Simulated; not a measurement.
# Vibrations at P_Br in KBr (Fm-3m)

Aim: the vibrational modes that P_Br brings to KBr (Fm-3m) at charge −2. Model: a cell of 64 host atoms with 1 Br taken out and 1 P put in, relaxed beforehand.

Program: an electronic-structure code. Level of theory: plane-wave PAW DFT, PBE; finite-displacement force constants among the atoms nearest to a defect, the others at rest; PAW set soft_1. Results are calculated unless marked as measured.

## (1) Set-up

The cell holds 64 atoms: 32 K, 31 Br and 1 P. Its edges and angles: a = 13.402 Å, b = 13.402 Å, c = 13.402 Å, α = 90.0°, β = 90.0°, γ = 90.0°. It derives from KBr (space group Fm-3m). Nearest the centre at fractional (0.250, 0.500, 0.500): P31 at 0.00 Å, K27 at 3.07 Å, K25 at 3.07 Å, K28 at 3.07 Å, K12 at 3.08 Å, K57 at 3.08 Å, K19 at 3.08 Å, Br29 at 4.89 Å. The cell carries charge −2.

The cell's shortest repeat is 13.4 Å.

## (2) Vibrational modes, charge −2

Displacing only the atoms next to the defect is far cheaper than the whole cell and serves for modes that stay there; each atom costs up to six self-consistent solves.

The 7 atoms nearest to the defect's starting centre are displaced in turn, the others stay at rest.

phon.qm2/input.yaml

```yaml
crystal:
  lattice:
    - [13.40170262, 0.0, 0.0]
    - [0.0, 13.40170262, 0.0]
    - [0.0, 0.0, 13.40170262]
  atoms:
    - { symbol: K, position: [0.0015831554, 4.407248e-05, -0.00023225477] }
    - { symbol: K, position: [0.0036392774, 0.25358202542, 0.25329199925] }
    - { symbol: K, position: [0.25007499549, -1.27748e-06, 0.25217861212] }
    - { symbol: K, position: [0.25008057347, 0.25243323562, -0.00028194499] }
    - { symbol: Br, position: [-0.00165937588, 1.276515e-05, 0.24803280344] }
    - { symbol: Br, position: [-0.00165290538, 0.24830999204, -0.00027041108] }
    - { symbol: Br, position: [0.25008785124, 7.22332e-06, -0.00024706306] }
    - { symbol: Br, position: [0.25007222504, 0.24156779707, 0.24128535194] }
    - { symbol: K, position: [0.00250044779, -2.73617e-06, 0.49976661815] }
    - { symbol: K, position: [0.00364931058, 0.25358187673, 0.74616767302] }
    - { symbol: K, position: [0.25008490441, -2.9292e-07, 0.74733128009] }
    - { symbol: K, position: [0.25007801883, 0.27051736876, 0.49972091557] }
    - { symbol: Br, position: [-0.00164724154, 1.958432e-05, 0.75149961504] }
    - { symbol: Br, position: [-0.00836246357, 0.24156360819, 0.49972974921] }
    - { symbol: Br, position: [0.25007561106, 5.626e-08, 0.49975183874] }
    - { symbol: Br, position: [0.25008335627, 0.24156387661, 0.75815441799] }
    - { symbol: K, position: [0.00251206604, 0.5000412452, -0.00024782967] }
    - { symbol: K, position: [0.00364111029, 0.74645781924, 0.25333619946] }
    - { symbol: K, position: [0.25008268296, 0.50000856362, 0.27028430391] }
    - { symbol: K, position: [0.25008378082, 0.74758443203, -0.00023585284] }
    - { symbol: Br, position: [-0.00834834613, 0.50001950166, 0.24131773701] }
    - { symbol: Br, position: [-0.0016489871, 0.75177559678, -0.00022055542] }
    - { symbol: Br, position: [0.25008900586, 0.50000751581, -0.00026604362] }
    - { symbol: Br, position: [0.25008544033, 0.7584289057, 0.24133488325] }
    - { symbol: K, position: [0.02062158309, 0.49999308831, 0.499748283] }
    - { symbol: K, position: [0.00362798837, 0.74647032576, 0.74623213116] }
    - { symbol: K, position: [0.25008451135, 0.49999608832, 0.72919607404] }
    - { symbol: K, position: [0.25007630944, 0.72943779297, 0.49977722243] }
    - { symbol: Br, position: [-0.00834681721, 0.50002592074, 0.7581822404] }
    - { symbol: Br, position: [-0.00834567952, 0.75842813209, 0.49978367102] }
    - { symbol: P, position: [0.25008114674, 0.49997203874, 0.49973506673] }
    - { symbol: Br, position: [0.25008242322, 0.75842245659, 0.75818468504] }
    - { symbol: K, position: [0.49858796462, 3.574859e-05, -0.00019757691] }
    - { symbol: K, position: [0.49650533654, 0.25359015202, 0.25333723145] }
    - { symbol: K, position: [0.750073712, 3.055389e-05, 0.25131546045] }
    - { symbol: K, position: [0.75008036743, 0.25154608303, -0.00021562478] }
    - { symbol: Br, position: [0.50180843611, 1.651469e-05, 0.24806895686] }
    - { symbol: Br, position: [0.50181154453, 0.24830235648, -0.00023154389] }
    - { symbol: Br, position: [0.75008489495, 4.609181e-05, -0.00018457651] }
    - { symbol: Br, position: [0.7500735514, 0.24829341631, 0.24804843621] }
    - { symbol: K, position: [0.49764994112, 1.088585e-05, 0.49980097258] }
    - { symbol: K, position: [0.49652489486, 0.2535787499, 0.74620665897] }
    - { symbol: K, position: [0.75008548665, 4.592905e-05, 0.74831660471] }
    - { symbol: K, position: [0.75007023319, 0.25243096265, 0.49978256545] }
    - { symbol: Br, position: [0.50181678425, 2.193463e-05, 0.75153193618] }
    - { symbol: Br, position: [0.50851026641, 0.24157544556, 0.49977102647] }
    - { symbol: Br, position: [0.75007324871, 6.37414e-06, 0.49981752095] }
    - { symbol: Br, position: [0.75008627018, 0.24830978646, 0.75151764037] }
    - { symbol: K, position: [0.49766299398, 0.50003392209, -0.00022208658] }
    - { symbol: K, position: [0.49652468238, 0.74645929872, 0.25336801724] }
    - { symbol: K, position: [0.75008569657, 0.50002546447, 0.25221922104] }
    - { symbol: K, position: [0.75008315231, 0.74854966508, -0.00017854349] }
    - { symbol: Br, position: [0.508520533, 0.50002381838, 0.24134797059] }
    - { symbol: Br, position: [0.50181394355, 0.75176656148, -0.00019009912] }
    - { symbol: Br, position: [0.7500850982, 0.50004742506, -0.00020959684] }
    - { symbol: Br, position: [0.75008402146, 0.75176261472, 0.24808767796] }
    - { symbol: K, position: [0.47953728121, 0.50001223955, 0.49977786589] }
    - { symbol: K, position: [0.49653383652, 0.74647485817, 0.7462635744] }
    - { symbol: K, position: [0.75007902842, 0.50003971481, 0.74737000078] }
    - { symbol: K, position: [0.75008153499, 0.74757958718, 0.49982015796] }
    - { symbol: Br, position: [0.50850703861, 0.50002821856, 0.75820540724] }
    - { symbol: Br, position: [0.50850480866, 0.75843438896, 0.49981674836] }
    - { symbol: Br, position: [0.7500855894, 0.50000787637, 0.49979612374] }
    - { symbol: Br, position: [0.75008112541, 0.75177629535, 0.75155149208] }
  host:
    repeats: [2, 2, 2]
    atoms:
      - { symbol: K, position: [0.0, 0.0, 0.0] }
      - { symbol: K, position: [0.0, 0.5, 0.5] }
      # ... 6 more atoms of the perfect host
total_charge: -2
basis:
  ecutwfc: 420
  xc_grid: 2
hamiltonian:
  xc: pbe
  pseudopotentials: { kind: paw, paw: { folder: soft_1 } }
kpoints:
  mp_grid: { grid: [1, 1, 1] }
scf:
  occupations: { method: fermi_dirac, width: 0.01 }
  max_iter: 100
output: {}
checkpoint:
  read: "../qm2.relax_smeared.run"
  write: "../phon.qm2.run"
  compress: false
  write_wavefunctions: false
  write_every: 100000
phonons:
  supercell: [1, 1, 1]
  displaced_sites: [11, 18, 24, 26, 27, 30, 56]
```

Run with:

```console
$ dft run input.yaml --threads 4 --pin off --max-ram 7536MiB --backend cpu --events-out ev --progress --plain --runs-dir out
```

Numbers of over 12 decimals in the logs are rounded to 6 here.

What it wrote:

```text
[... repeated set-up lines and file paths are left out, and long positions are rounded to six places ...]
Engine: dft, aarch64-unknown-linux-gnu
Pseudopotentials: kind: paw
Pseudopotential: K, paw, valence charge 9, recommended cutoff 420 eV (normal), soft_1/K.paw
Pseudopotential: Br, paw, valence charge 7, recommended cutoff 420 eV (normal), soft_1/Br.paw
Pseudopotential: P, paw, valence charge 5, recommended cutoff 420 eV (normal), soft_1/P.paw
Functional definition: PBE
  parameter kappa = 0.804
  parameter beta = 0.066725
  exchange = pbe_x(kappa = kappa, mu = beta*pi^2/3)
  correlation = pbe_c(beta = beta)
Crystal: 64 atoms, lattice volume = 2407.021 Å³
Basis set: ecut = 420 eV, 47089 PW (Γ), exchange–correlation on 180×180×180 points (8 copies of the dense FFT grid, shifted against one another)
Bands: 320, of which v1, the nominal top of the filled ones, is band 256 counted from 1 (255 counted from 0)
Symmetry: 1 space group operations
k-points: 1
Non-local potential: K, projectors of the file, l = 0: 3, l = 1: 2, l = 2: 2
Non-local potential: Br, projectors of the file, l = 0: 2, l = 1: 2, l = 2: 2
Non-local potential: P, projectors of the file, l = 0: 2, l = 1: 2, l = 2: 1
PAW form: soft (Blöchl's): semilocal exchange-correlation on the pseudo side does not see the compensation charge
PAW one-centre angular grid: K, 110 points (default); XC on 64 Gauss nodes
PAW one-centre angular grid: Br, 110 points (default); XC on 64 Gauss nodes
PAW one-centre angular grid: P, 110 points (default); XC on 64 Gauss nodes
Initial density: read from a saved state, or passed on in memory by an earlier SCF of this step, an earlier step, the calling program or the single point that the run made first
Initial wavefunctions: those read from a saved state, or passed on in memory by an earlier step or the calling program
Functional: x = pbe(κ = 0.804, μ = 0.219515), c = pbe(β = 0.066725)
iter 1 solved again at ethr=5.40e-12 eV; its pass at ethr=3.10e-3 eV (dr2=2.77e-8 eV) is discarded
SCF iter   1: F=—  HF=-136343.808799 eV  |F-HF|=—  |Δ(HF+E_count)|=         —  Δρ=8.22e-7  dr2=2.76e-8  ethr=5.40e-12  ⟨swp⟩=1.0  Hψ=888  notcnv=0
preconditioner: auto → Resta (q_TF=auto, 2.108 Å⁻¹)  ε∞=2.4  [insulator: Δε(μ)=0.272 eV  Ē_g=13.565 eV  σ=0.010 eV  W_gap=1.00  n_scr=388 (ndim 8)  ℏωp=16.0 eV  f_vac=0.068  D(μ)=0.00/eV (n_scr^D=0)  ε∞_Penn≈2.4]
SCF iter   2: F=—  HF=-136343.808799 eV  |F-HF|=—  |Δ(HF+E_count)|=   1.07e-8  Δρ=5.07e-7  dr2=1.14e-8  ethr=5.40e-12  ⟨swp⟩=2.0  Hψ=323  notcnv=0
SCF iter   3: F=—  HF=-136343.808799 eV  |F-HF|=—  |Δ(HF+E_count)|=   9.49e-9  Δρ=9.09e-8  dr2=4.90e-10  ethr=2.22e-12  ⟨swp⟩=2.0  Hψ=434  notcnv=0
SCF iter   4: F=—  HF=-136343.808799 eV  |F-HF|=—  |Δ(HF+E_count)|=  1.75e-10  Δρ=4.30e-8  dr2=8.83e-11  ethr=1.00e-12  ⟨swp⟩=2.0  Hψ=417  notcnv=0
SCF iter   5: F=-136343.808799 eV  HF=-136343.808799 eV  |F-HF|=5.82e-11  |Δ(HF+E_count)|=    0.00e0  Δρ=1.49e-8  dr2=5.92e-12  ethr=1.00e-12  ⟨swp⟩=5.0  Hψ=904  notcnv=0
SCF 1 converged in 5 iterations: F = -136343.808799 eV  dr2 = 5.92e-12
[...]
SCF 2 converged in 8 iterations: F = -136343.808790 eV  dr2 = 9.00e-13
[...]
SCF 3 converged in 10 iterations: F = -136343.808794 eV  dr2 = 5.17e-12
[...]
eigensolver tolerance schedule calibrated: the retry pair's looser diagonalisation under-reported the residual by θ = 0.72 (0.11/decade); [...]
[...]
SCF 4 converged in 8 iterations: F = -136343.808796 eV  dr2 = 1.37e-12
[...]
SCF 5 converged in 10 iterations: F = -136343.808796 eV  dr2 = 1.83e-12
[...]
eigensolver tolerance schedule calibrated: the retry pair's looser diagonalisation under-reported the residual by θ = 0.72 (0.11/decade); [...]
[...]
SCF 6 converged in 7 iterations: F = -136343.808796 eV  dr2 = 1.97e-12
[...]
eigensolver tolerance schedule calibrated: the retry pair's looser diagonalisation under-reported the residual by θ = 0.73 (0.11/decade); [...]
[...]
eigensolver tolerance schedule calibrated: the retry pair's looser diagonalisation under-reported the residual by θ = 0.73 (0.11/decade); [...]
[...]
SCF 39 converged in 10 iterations: F = -136343.808790 eV  dr2 = 5.34e-12
[...]
eigensolver tolerance schedule calibrated: the retry pair's looser diagonalisation under-reported the residual by θ = 0.72 (0.11/decade); [...]
[...]
SCF 40 converged in 8 iterations: F = -136343.808796 eV  dr2 = 1.33e-12
[...]
SCF 41 converged in 10 iterations: F = -136343.808796 eV  dr2 = 4.60e-12
[...]
eigensolver tolerance schedule calibrated: the retry pair's looser diagonalisation under-reported the residual by θ = 0.72 (0.11/decade); [...]
[...]
SCF 42 converged in 8 iterations: F = -136343.808796 eV  dr2 = 1.23e-12
[...]
SCF 43 converged in 10 iterations: F = -136343.808796 eV  dr2 = 5.00e-12
SCF converged after 5 iterations
Free energy (F): -136343.808799 eV
Harris-Foulkes:  -136343.808799 eV  (|F-HF|=5.82e-11)
Internal energy: -136343.808798 eV  (E = F + TS)
E sigma→0 (E₀):  -136343.808799 eV
Entropy (-TS):   -0.000001 eV (-0.000 meV/atom)
Fermi energy:    4.880503 eV
--- Per-component energies (eV) ---
  E_band       = -4419.476689
  E_kinetic    = 12338.700934
  E_local      = -26747.325218  (includes V_loc(G=0)·N_el)
  E_nonlocal   = 2030.779602
  E_hartree    = 8919.136309
  E_xc         = -10548.895683
  E_vxc        = -8776.047467  (∫ρ·V_xc dr)
  E_paw        = -97305.680624  (= ΣΔE_a)
  E_vpaw       = -1103.856975  (= ΣTr[D̂ρ^β])
  E_aug_tail   = -0.000188  (compensation charges beyond the density's cutoff)
  E_ewald      = -25030.523931
  E_smearing   = -0.000001  (= −TS)
  E_closure    = -0.000000  (closes the sum)
  E_deformation_potential = -17.911840  (in the stress; not in F)
  Σ components = -136343.808799   (vs F -136343.808799, Δ=0.00e0)
--- Forces (eV/Å), atoms counted from 1 ---
  atom   1  K      0.00021033    -0.00008062     0.00003005
  atom   2  K     -0.00000640    -0.00006017     0.00015283
  [... 9 atoms left out ...]
  atom  12  K     -0.00001702    -0.00081389     0.00014247
  [... 3 atoms left out ...]
  atom  16  Br     0.00003697     0.00019953    -0.00000822
  [... 2 atoms left out ...]
  atom  19  K      0.00001908    -0.00006975    -0.00101151
  [... 5 atoms left out ...]
  atom  25  K     -0.00091614     0.00006346     0.00007003
  [... 1 atom left out ...]
  atom  27  K     -0.00005717     0.00000609     0.00101764
  atom  28  K      0.00003112     0.00096219    -0.00012276
  atom  29  Br     0.00010429     0.00002082    -0.00007888
  [... 1 atom left out ...]
  atom  31  P     -0.00008096     0.00025115     0.00018652
  atom  32  Br    -0.00002206     0.00002880     0.00006418
  [... 24 atoms left out ...]
  atom  57  K      0.00098844    -0.00007630    -0.00004763
  [... 7 atoms left out ...]
  max |Σ_I F_I| component: 7.82e-6 eV/Å
--- Band table (eV) ---
  k-point 0: bands = ["-27.3820", "-27.3806", "-27.3806", "-27.3806", [... 312 left out ...] "8.3576", "8.3576", "8.7374", "8.7513"]
--- Phonons: 42 displaced members + reference (amplitude 0.0025 Å, Σ member SCF iterations 376) ---
  symmetry images taken by strict's conditions (phonons.symmetry_images: auto; settled by no image being taken that strict refuses)
  force constants formed among 7 of 64 sites (K 11, K 18, K 24, K 26, K 27, P 30, K 56); the other 57 at rest. The modes move the named sites alone.
  the frequencies, the zero-point energy and the sums are of the block with the acoustic sum rule laid on its rows. Row sums over every site: 1.8e-4 eV/Å² at the most
  transpose residual: 5.7e-5 eV/Å²
  largest component of a force at the reference: 1.0e-3 eV/Å on a named site, 3.2e-4 eV/Å on a site at rest
  frequencies among the named sites at Γ of the cell (cm⁻¹): 60.05 60.06 60.06 69.85 69.85 69.86 81.45 81.46 81.46 95.66 95.67 95.67 98.85 98.85 98.85 125.73 125.74 144.90 205.77 205.78 205.80
  unstable modes among the named sites: 0
  frequencies as built, with no sum rule (cm⁻¹): 60.05 60.06 60.06 69.85 69.86 69.86 81.45 81.45 81.46 95.66 95.66 95.67 98.85 98.85 98.85 125.74 125.74 144.90 205.77 205.78 205.80
  zero-point energy: 0.138328 eV/cell   skipped modes (ω ≤ 0): 0
  not written: the harmonic force-constant file, the file of eigenvectors (these modes' are written with the force constants), the density of states and the dispersion, which are of every site
```

Run time: 11 min. Hardware: 4 threads of Arm Neoverse V2, shared host; peak memory 2.5 GiB.

Frequencies (cm⁻¹): 60, 60, 60, 70, 70, 70, 81, 81, 81, 96, 96, 96, 99, 99, 99, 126, 126, 145, 206, 206, 206.

The highest modes, neighbours within 0.3 cm⁻¹ together, with the atoms that hold the largest share of the mass-weighted motion:

```
mode (cm⁻¹)  modes  mostly on  share
        206      3        P31   0.73
        145      1  6 K atoms   1.00
        126      2  6 K atoms   1.00
         99      3  6 K atoms   1.00
         96      3  6 K atoms   0.93
```

Displacements in the mode at 206 cm⁻¹ (one member of the set), the longest set to 1:

```
atom      x      y      z
 P31   0.30   0.27   0.92
 K19   0.00   0.00  -0.35
 K27   0.00   0.00  -0.35
 K57  -0.11   0.00  -0.01
 K25  -0.11   0.00  -0.01
 K12   0.00  -0.10  -0.01
 K28   0.00  -0.10  -0.01
```

## (3) Outcome

| Item | Value |
| --- | --- |
| atoms displaced | 7 |
| highest modes | 206 (3 modes), 145, 126 (2 modes), 99 (3 modes) cm⁻¹ |
| highest mode lies on | P31, share 0.73 |

What this shows: The highest mode among the displaced atoms lies at 206 cm⁻¹, with a share of 0.73 on P31. More than 3 % above the host's highest zone-centre mode (152 cm⁻¹, from a linear-response run of the host's unit cell, which may be at another functional or a lower cutoff, so it is good to some per cent) lie 206 cm⁻¹ (3 modes, P31). A mode above the host's spectrum can't spread into the crystal, and holding atoms can only lower the highest mode, so that one is local unless the host has higher modes off the zone centre. In the relaxed cell the nearest neighbours of P31 are K19 at 3.08 Å, K12 at 3.08 Å and K57 at 3.08 Å. Limits: harmonic modes at zero temperature, the far atoms held, one cell of 64 atoms sampled at the zone centre, and PBE's own bond lengths, which move frequencies by a few per cent.

[Logs are printed without paths, hosts, clocks, repeated set-up lines and the standing remarks that a program may print on its own settings, such as how far it seeks lower states.]

[Hosts, paths, dates, database ids (printed as entryN), source tags and the programs' standing remarks are cut or masked in the printed files.]

[For some hosts the program warned that the k-mesh of the response run may be too coarse for force constants and the static dielectric constant; such warnings are not shown here.]
